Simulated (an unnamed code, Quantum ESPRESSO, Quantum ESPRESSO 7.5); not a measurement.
# Screening and band shifts of honeycomb GaAs, 1 layer

Wanted: polarisability and gap of honeycomb GaAs, 1 layer against a perpendicular field.

Method: plane-wave DFT, LDA, GBRV ultrasoft pseudopotentials (geometry and cross-check by the unnamed code with PAW datasets; geometry under PBE), in Quantum ESPRESSO 7.5.

## (1) Set-up

The cell holds 2 atoms: 1 As and 1 Ga. Cell: a = 4.050 Å, b = 4.050 Å, c = 17.580 Å, α = 90.0°, β = 90.0°, γ = 120.0°. It derives from GaAs. Vacuum lies along c.

This sheet is a model structure: its symmetry is held, and its stability is not tested here.

## (2) Relaxation with the unnamed code

The geometry comes first, from a plane-wave PAW code, so that the later runs on this slab share one structure.

Contents of input.yaml:

```yaml
crystal:
  lattice:
    - [4.05, 0.0, 0.0]
    - [-2.025, 3.5074028853, 0.0]
    - [0.0, 0.0, 17.58]
  atoms:
    - { symbol: As, position: [0.6666666667, 0.3333333333, 0.4835039818] }
    - { symbol: Ga, position: [0.3333333333, 0.6666666667, 0.5164960182] }
kpoints:
  mp_grid: { grid: [12, 12, 1] }
hamiltonian:
  xc: pbe
scf:
  occupations: { method: fermi_dirac, width: 0.05 }
  convergence: { dr2_threshold: 1.0e-08 }
efield:
  axis: 3
  dipole_correction: true
  ramp_position: 0.97
  ramp_width: 0.04
relax:
  f_tol: 0.01
  cell: { fix: [c, alpha, beta] }
output:
  write_potential: true
  write_density: true
  volumetric_format: npy
```

On the command line:

```bash
$ dft run input.yaml --threads 4 --pin off --max-ram 8192MiB --backend cpu --events-out ev --progress --plain --runs-dir out
```

Numbers of over 12 decimals in the logs are rounded to 6 here.

Output:

```text
Warning: relax.cell: scf.convergence.dr2_threshold = 1e-8 eV is looser than the 2e-10 eV advised for a relaxation that steers and ends on the stress (1e-10 eV for each atom of the cell: 2). What an SCF threshold leaves in a stress goes as its square root, and in the free energy as the threshold itself, and one threshold admits the most on a small cell: [figures from the program's tests cut] Set scf.convergence.dr2_threshold to 2e-10 eV or tighter. The threshold is an SCF's pass mark: one that does not reach it within its budget of iterations ends unconverged, or closes short of it on a stop that the run arms, and scf.convergence.dr2_threshold's page says what that costs each kind of run
Engine: dft, aarch64-unknown-linux-gnu
Pseudopotentials: kind: paw
Pseudopotential: As, paw, valence charge 15, recommended cutoff 420 eV (normal), As.paw
Pseudopotential: Ga, paw, valence charge 13, recommended cutoff 420 eV (normal), Ga.paw
Functional definition: PBE
  parameter kappa = 0.804
  parameter beta = 0.066725
  exchange = pbe_x(kappa = kappa, mu = beta*pi^2/3)
  correlation = pbe_c(beta = beta)
Crystal: 2 atoms, lattice volume = 249.724 Å³
Basis set: ecut = 420 eV, 4907 PW (Γ), exchange–correlation on 60×60×240 points (8 copies of the dense FFT grid, shifted against one another)
Bands: 18, of which v1, the nominal top of the filled ones, is band 14 counted from 1 (13 counted from 0)
Symmetry: 6 space group operations
Space group: P3m1 (ITA 156), of the structure as read, at distance tolerance 6.3e-5 Å
k-points: 19 of 144 (time reversal used)
Non-local potential: As, projectors of the file, l = 0: 2, l = 1: 2, l = 2: 3, l = 3: 1
Non-local potential: Ga, projectors of the file, l = 0: 2, l = 1: 2, l = 2: 3, l = 3: 1
PAW form: soft (Blöchl's): semilocal exchange-correlation on the pseudo side does not see the compensation charge
PAW one-centre angular grid: As, 590 points (default); XC on 64 Gauss nodes
PAW one-centre angular grid: Ga, 590 points (default); XC on 64 Gauss nodes
Initial density: superposition of atomic densities (neutral atoms: chi_scale 0, normalization atom), corrected by the library's trained network
Initial wavefunctions: pseudopotential atomic-orbital guess
Functional: x = pbe(κ = 0.804, μ = 0.219515), c = pbe(β = 0.066725)
SCF iter   1: F=—  HF=-8639.051909 eV  |F-HF|=—  |Δ(HF+E_count)|=         —  Δρ=1.57e-3  dr2=8.45e-3  ethr=1.77e-3  p=0.039 e·Å  D=2.80e-2 V/Å  ΔV_dip=-0.49 eV  dr2_dipole=1.14e-4  V_vac-E_F(+/−)=4.25/4.74 eV  ⟨swp⟩=6.5  Hψ=1794  notcnv=0
efield: sawtooth ramp at fractional position 0.9700 (set: `efield.ramp_position`, or a place that a band, a saddle search or an elastic batch's reference lends), width 0.0400; the density the first Hamiltonian is built on has a dipole p = 0.039 e·Å; the dipole correction subtracts the counter field D = 2.80e-2 V/Å, which shifts the + side's vacuum level by -0.49 eV against the − side's; the planar-averaged density in the ramp window peaks in size at 3.8e-5 e/Å³
preconditioner: auto → Resta (q_TF=auto, 1.895 Å⁻¹)  ε∞=1.5  [insulator: Δε(μ)=1.070 eV  Ē_g=14.306 eV  σ=0.050 eV  W_gap=1.00  n_scr=28 (ndim 8)  ℏωp=10.0 eV  f_vac=0.743  D(μ)=0.00/eV (n_scr^D=0)  ε∞_Penn≈1.5  vacuum switching on, ρ_ref=1.5e-2 e/Å³]
SCF iter   2: F=—  HF=-8639.051621 eV  |F-HF|=—  |Δ(HF+E_count)|=   2.88e-4  Δρ=7.06e-4  dr2=1.55e-3  ethr=3.02e-5  p=0.049 e·Å  D=3.54e-2 V/Å  ΔV_dip=-0.62 eV  dr2_dipole=1.02e-4  V_vac-E_F(+/−)=4.25/4.87 eV  ⟨swp⟩=2.6  Hψ=666  notcnv=0
SCF iter   3: F=—  HF=-8639.052944 eV  |F-HF|=—  |Δ(HF+E_count)|=   1.32e-3  Δρ=3.46e-4  dr2=1.22e-3  ethr=5.54e-6  p=0.063 e·Å  D=4.54e-2 V/Å  ΔV_dip=-0.80 eV  dr2_dipole=1.72e-4  V_vac-E_F(+/−)=4.20/5.00 eV  ⟨swp⟩=2.9  Hψ=614  notcnv=0
SCF iter   4: F=—  HF=-8639.052696 eV  |F-HF|=—  |Δ(HF+E_count)|=   2.47e-4  Δρ=1.21e-4  dr2=3.47e-5  ethr=4.36e-6  p=0.059 e·Å  D=4.26e-2 V/Å  ΔV_dip=-0.75 eV  dr2_dipole=1.85e-6  V_vac-E_F(+/−)=4.24/4.99 eV  ⟨swp⟩=3.0  Hψ=568  notcnv=0
SCF iter   5: F=—  HF=-8639.052768 eV  |F-HF|=—  |Δ(HF+E_count)|=   7.16e-5  Δρ=5.50e-5  dr2=9.82e-6  ethr=1.24e-7  p=0.060 e·Å  D=4.34e-2 V/Å  ΔV_dip=-0.76 eV  dr2_dipole=1.02e-6  V_vac-E_F(+/−)=4.23/4.99 eV  ⟨swp⟩=2.2  Hψ=587  notcnv=0
SCF iter   6: F=—  HF=-8639.052777 eV  |F-HF|=—  |Δ(HF+E_count)|=   8.96e-6  Δρ=1.11e-5  dr2=4.09e-7  ethr=3.51e-8  p=0.060 e·Å  D=4.32e-2 V/Å  ΔV_dip=-0.76 eV  dr2_dipole=1.08e-9  V_vac-E_F(+/−)=4.23/4.99 eV  ⟨swp⟩=2.4  Hψ=608  notcnv=0
SCF iter   7: F=—  HF=-8639.052777 eV  |F-HF|=—  |Δ(HF+E_count)|=   4.95e-7  Δρ=3.69e-6  dr2=2.60e-8  ethr=1.46e-9  p=0.060 e·Å  D=4.32e-2 V/Å  ΔV_dip=-0.76 eV  dr2_dipole=5.49e-10  V_vac-E_F(+/−)=4.23/4.99 eV  ⟨swp⟩=2.0  Hψ=557  notcnv=0
SCF iter   8: F=-8639.052778 eV  HF=-8639.052778 eV  |F-HF|=2.47e-8  |Δ(HF+E_count)|=   2.51e-7  Δρ=8.11e-7  dr2=2.44e-9  ethr=3.57e-11  p=0.060 e·Å  D=4.32e-2 V/Å  ΔV_dip=-0.76 eV  dr2_dipole=3.44e-11  V_vac-E_F(+/−)=4.23/4.99 eV  ⟨swp⟩=8.5  Hψ=1997  notcnv=0
SCF 1 converged in 8 iterations: F = -8639.052778 eV  dr2 = 2.44e-9
  greatest PAW one-centre occupation: 0.999 electrons in one spin orbital (limit 2), on the As atom at site 0 (counted from 0), in its partial waves of l = 2
relax step   1: F+E_penalty+E_count = -8639.05277753 eV  Δ(F+E_penalty+E_count) = +0.000e0 eV  max|allowed force component| = 1.237e-2 eV/Å  Δτ_max = 0.0000 Å  P = -0.042 GPa  Ω = 249.724 Å³  fix = [c, alpha, beta]  reactions: c -0.005 GPa  (8 SCF iters, accepted)
Crystal: 2 atoms, lattice volume = 249.297 Å³
Initial density: handed on by an earlier stage of this run
Initial wavefunctions: those handed on with the density
iter 1 solved again at ethr=3.84e-8 eV; its pass at ethr=3.10e-3 eV (dr2=1.07e-5 eV) is discarded
SCF iter   1: F=—  HF=-8639.052904 eV  |F-HF|=—  |Δ(HF+E_count)|=         —  Δρ=4.66e-5  dr2=1.16e-5  ethr=3.84e-8  p=0.059 e·Å  D=4.32e-2 V/Å  ΔV_dip=-0.76 eV  dr2_dipole=2.25e-7  V_vac-E_F(+/−)=4.23/4.99 eV  ⟨swp⟩=2.4  Hψ=2050  notcnv=0
efield: sawtooth ramp at fractional position 0.9700 (set: `efield.ramp_position`, or a place that a band, a saddle search or an elastic batch's reference lends), width 0.0400; the density the first Hamiltonian is built on has a dipole p = 0.059 e·Å; the dipole correction subtracts the counter field D = 4.32e-2 V/Å, which shifts the + side's vacuum level by -0.76 eV against the − side's; the planar-averaged density in the ramp window peaks in size at 5.1e-6 e/Å³
preconditioner: auto → Resta (q_TF=auto, 1.895 Å⁻¹)  ε∞=1.5  [insulator: Δε(μ)=1.102 eV  Ē_g=14.387 eV  σ=0.050 eV  W_gap=1.00  n_scr=28 (ndim 8)  ℏωp=10.0 eV  f_vac=0.743  D(μ)=0.00/eV (n_scr^D=0)  ε∞_Penn≈1.5  vacuum switching on, ρ_ref=1.5e-2 e/Å³]
SCF iter   2: F=—  HF=-8639.052904 eV  |F-HF|=—  |Δ(HF+E_count)|=   9.98e-8  Δρ=2.03e-5  dr2=2.76e-6  ethr=3.84e-8  p=0.060 e·Å  D=4.34e-2 V/Å  ΔV_dip=-0.76 eV  dr2_dipole=3.66e-7  V_vac-E_F(+/−)=4.23/4.99 eV  ⟨swp⟩=2.2  Hψ=435  notcnv=0
SCF iter   3: F=—  HF=-8639.052910 eV  |F-HF|=—  |Δ(HF+E_count)|=   6.39e-6  Δρ=1.17e-5  dr2=1.13e-6  ethr=9.86e-9  p=0.059 e·Å  D=4.31e-2 V/Å  ΔV_dip=-0.76 eV  dr2_dipole=1.49e-7  V_vac-E_F(+/−)=4.23/4.99 eV  ⟨swp⟩=3.0  Hψ=622  notcnv=0
SCF iter   4: F=—  HF=-8639.052910 eV  |F-HF|=—  |Δ(HF+E_count)|=   2.11e-7  Δρ=3.50e-6  dr2=2.61e-8  ethr=4.03e-9  p=0.060 e·Å  D=4.32e-2 V/Å  ΔV_dip=-0.76 eV  dr2_dipole=4.80e-10  V_vac-E_F(+/−)=4.23/4.99 eV  ⟨swp⟩=2.0  Hψ=383  notcnv=0
SCF iter   5: F=-8639.052910 eV  HF=-8639.052910 eV  |F-HF|=2.29e-9  |Δ(HF+E_count)|=   1.45e-8  Δρ=1.20e-6  dr2=2.65e-9  ethr=3.57e-11  p=0.060 e·Å  D=4.32e-2 V/Å  ΔV_dip=-0.76 eV  dr2_dipole=4.80e-11  V_vac-E_F(+/−)=4.23/4.99 eV  ⟨swp⟩=8.0  Hψ=1949  notcnv=0
SCF 2 converged in 5 iterations: F = -8639.052910 eV  dr2 = 2.65e-9
relax step   2: F+E_penalty+E_count = -8639.05291012 eV  Δ(F+E_penalty+E_count) = -1.326e-4 eV  max|allowed force component| = 6.925e-3 eV/Å  Δτ_max = 0.0002 Å  P = -0.018 GPa  Ω = 249.297 Å³  energy of the carried Pulay correction = +1.580e-5 eV  fix = [c, alpha, beta]  reactions: c -0.003 GPa  (5 SCF iters, accepted)
Initial wavefunctions: pseudopotential atomic-orbital guess (no wavefunctions were taken with the density)
iter 1 solved again at ethr=2.45e-7 eV; its pass at ethr=3.10e-3 eV (dr2=6.86e-5 eV) is discarded
SCF iter   1: F=—  HF=-8639.052887 eV  |F-HF|=—  |Δ(HF+E_count)|=         —  Δρ=1.15e-6  dr2=2.81e-9  ethr=2.45e-7  p=0.060 e·Å  D=4.32e-2 V/Å  ΔV_dip=-0.76 eV  dr2_dipole=8.95e-11  V_vac-E_F(+/−)=4.23/4.99 eV  ⟨swp⟩=3.3  Hψ=2752  notcnv=0
efield: sawtooth ramp at fractional position 0.9700 (set: `efield.ramp_position`, or a place that a band, a saddle search or an elastic batch's reference lends), width 0.0400; the density the first Hamiltonian is built on has a dipole p = 0.060 e·Å; the dipole correction subtracts the counter field D = 4.32e-2 V/Å, which shifts the + side's vacuum level by -0.76 eV against the − side's; the planar-averaged density in the ramp window peaks in size at 5.1e-6 e/Å³
eigensolver tolerance schedule: the retry pair's looser diagonalisation over-reported the residual by 24406.09 of it (diagonalisation noise at an unbounded share of the residual, at the tolerance the schedule requests for it); recorded, not acted on — ethr = c·dr2/N_el stays at c = 1.0e-1
preconditioner: auto → Resta (q_TF=auto, 1.895 Å⁻¹)  ε∞=1.5  [insulator: Δε(μ)=1.102 eV  Ē_g=14.386 eV  σ=0.050 eV  W_gap=1.00  n_scr=28 (ndim 8)  ℏωp=10.0 eV  f_vac=0.743  D(μ)=0.00/eV (n_scr^D=0)  ε∞_Penn≈1.5  vacuum switching on, ρ_ref=1.5e-2 e/Å³]
SCF iter   2: F=—  HF=-8639.052896 eV  |F-HF|=—  |Δ(HF+E_count)|=   8.36e-6  Δρ=7.84e-7  dr2=1.25e-9  ethr=1.00e-11  p=0.060 e·Å  D=4.32e-2 V/Å  ΔV_dip=-0.76 eV  dr2_dipole=3.24e-11  V_vac-E_F(+/−)=4.23/4.99 eV  ⟨swp⟩=12.3  Hψ=2550  notcnv=0
SCF iter   3: F=-8639.052896 eV  HF=-8639.052896 eV  |F-HF|=2.71e-10  |Δ(HF+E_count)|=  9.26e-10  Δρ=3.37e-7  dr2=3.71e-10  ethr=4.45e-12  p=0.060 e·Å  D=4.32e-2 V/Å  ΔV_dip=-0.76 eV  dr2_dipole=3.08e-11  V_vac-E_F(+/−)=4.23/4.99 eV  ⟨swp⟩=5.0  Hψ=1799  notcnv=0
SCF 3 converged in 3 iterations: F = -8639.052896 eV  dr2 = 3.71e-10
relax step   3: F+E_penalty+E_count = -8639.05289563 eV  Δ(F+E_penalty+E_count) = +1.449e-5 eV  max|allowed force component| = 6.929e-3 eV/Å  Δτ_max = 0.0000 Å  P = -0.018 GPa  Ω = 249.297 Å³  fix = [c, alpha, beta]  reactions: c -0.003 GPa  stress off target by 2.52e-2 GPa on what of the cell is left free  SCF on the basis re-selected at this cell (its energy is not comparable with the rows above)  (3 SCF iters)
basis re-selected at this cell: Δ(F+E_penalty+E_count) = +1.449e-5 eV, ΔP = -0.000 GPa vs the last step (what re-selecting the basis moved, of the pressure what is left beyond the Pulay correction that the steps carried, after the strain that the cell walked since its last selection, with what the two solves' SCF thresholds leave and, on support functions, any second-order correction that the steps lacked; it is no m [...]
SCF converged after 3 iterations
Free energy (F): -8639.052896 eV
Harris-Foulkes:  -8639.052896 eV  (|F-HF|=2.71e-10)
Internal energy: -8639.052895 eV  (E = F + TS)
E sigma→0 (E₀):  -8639.052895 eV
Entropy (-TS):   -0.000000 eV (-0.000 meV/atom)
Fermi energy:    -2.287656 eV
Dipole field:    D = 0.043212 V/Å  (p = 0.059533 e·Å, saw-weighted, corrected)
Work function:   Φ+ = 4.2263 eV   Φ− = 4.9860 eV
Levels:          The Fermi level and band energies are counted from a zero that moves with the ramp; work functions are not
--- Per-component energies (eV) ---
  E_band       = -603.491339
  E_kinetic    = 216.766991
  E_local      = -15353.893492  (includes V_loc(G=0)·N_el)
  E_nonlocal   = -246.960525
  E_hartree    = 7546.501530
  E_xc         = -147.085354
  E_vxc        = -135.385391  (∫ρ·V_xc dr)
  E_paw        = -3822.628040  (= ΣΔE_a)
  E_vpaw       = -176.836600  (= ΣTr[D̂ρ^β])
  E_aug_tail   = -0.000122  (compensation charges beyond the density's cutoff)
  E_efield     = 0.001286  (sawtooth field / dipole correction)
  E_vefield    = -0.185084  (∫n·V_field dr)
  E_ewald      = 3168.244830
  E_smearing   = -0.000000  (= −TS)
  E_closure    = 0.000000  (closes the sum)
  Σ components = -8639.052896   (vs F -8639.052896, Δ=0.00e0)
--- Forces (eV/Å), atoms counted from 1 ---
  atom   1  As    -0.00000000    -0.00000000     0.00692868
  atom   2  Ga     0.00000000     0.00000000    -0.00692939
  max |Σ_I F_I| component: 7.15e-7 eV/Å
--- Stress (GPa, compression-positive) ---
       -0.025172       0.000000      -0.000000
        0.000000      -0.025172       0.000000
        0.000000       0.000000      -0.002597
  P = ⅓ Tr σ = -0.0176 GPa (-0.176 kbar)
--- Band table (eV; the first three rows and the last of 19) ---
  k-point 0: bands = [... 10 lower, -13.9552, -5.3402, -2.9981, -2.9981, -1.7642, 0.5414, 2.1444, 2.1444]
  k-point 1: bands = [... 10 lower, -13.8910, -5.3815, -3.7312, -3.1310, -1.0436, 0.6193, 2.0100, 2.2553]
  k-point 2: bands = [... 10 lower, -13.7028, -5.8077, -4.3516, -3.4490, -0.3793, 0.7414, 2.0827, 2.4976]
  k-point 18: bands = [... 10 lower, -12.2996, -8.7787, -5.9910, -2.8667, -1.0464, 2.5839, 3.5923, 4.2756]
--- Relaxed structure (2 steps of the walk, 2 accepted, 1 SCFs on fresh bases) ---
  F+E_penalty+E_count = -8639.05289563 eV   max|allowed force component| = 6.929e-3 eV/Å   (the final SCF, on the basis selected at the relaxed cell)
  cell:  # Å, volume = 249.2973 Å³
    - [4.046542, 0.0, 0]
    - [-2.023271, 3.504408, 0]
    - [0, 0, 17.58]
  atoms:
    - { symbol: As, position: [0.666667, 0.333333, 0.483513] }
    - { symbol: Ga, position: [0.333333, 0.666667, 0.516487] }
```

Elapsed: 5.2 s, on 4 threads of Arm Neoverse V2, shared host; peak memory 0.54 GiB.

Little changed from the start: no atom moved by 0.005 Å and no cell edge by 0.1 %.

This step gave:

```
free energy                                                      : -8639.0529 eV
Fermi energy                                                     : -2.288 eV
gap by band count                                                : 1.102 eV
symmetry operations                                              : 6
dipole along the normal                                          : 0.05953 e·Å
vacuum level at the upper face over a Fermi level inside the gap : 4.226 eV
vacuum level at the lower face over a Fermi level inside the gap : 4.986 eV
```

[end of part 1 of 6]

[Logs are printed without paths, hosts, clocks, repeated set-up lines and the standing remarks that a program may print on its own settings, such as how far it seeks lower states.]

[Hosts, paths, dates, database ids (printed as entryN), source tags and the programs' standing remarks are cut or masked in the printed files.]

[Maps of the electrostatic potential energy from the unnamed code leave out the sawtooth potential of an applied field or a dipole correction, so their vacuum need not be flat; planar profiles and work functions include it.]
